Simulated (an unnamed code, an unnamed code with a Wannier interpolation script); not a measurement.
Rows from a G0W0 calculation on CF (chair-type functionalised monolayer) (unnamed code; G0W0 on PBE, plane waves, PAW; 12×12×1 mesh, 283 empty bands, screening to 80 eV), in eV. Spin-orbit coupling is left out.

```csv
row,Σx,Σc,Vxc,Z
A,-32.83,5.86,-24.57,0.80
B,-28.47,4.85,-21.56,0.80
C,-10.99,-3.52,-16.60,0.85
D,-28.91,5.31,-21.20,0.78
E,-28.30,4.27,-22.02,0.81
F,-25.57,3.06,-21.09,0.83
```

Question: Which rows are filled states and which are empty ones, and how can one tell?

Filled: A, B, D, E and F. Empty: C. The sign of Σc tells: for a filled state bare exchange, which holds its interaction with itself, lies below Vxc (Σx − Vxc is -4.5 eV or lower here) and screening gives part back as a positive Σc. For an empty state Σx lies above Vxc (+5.6 eV or more) and the Coulomb hole leaves Σc negative.

Cost of the run (unnamed code, G0W0, PBE, CF, 4 atoms, k-mesh 12×12×1, cutoff 420 eV, 283 empty bands, screening cutoff 80 eV, contour deformation): 2.6 min of wall time on 1 × NVIDIA H100 80GB HBM3 (shared by up to 6 runs) with 3 threads of AMD EPYC 7R13 (Zen 3), shared host.

[Paths, hosts, dates, memory and timing lines, banners, echoed tables and standing remarks are left out of the program output.]

[Logs are printed without paths, hosts, clocks, repeated set-up lines and the standing remarks that a program may print on its own settings, such as how far it seeks lower states.]

[Runs of the session that timed out or met a known fault of the program may be left out.]

[Hosts, paths, dates, database ids (printed as entryN), source tags and the programs' standing remarks are cut or masked in the printed files.]
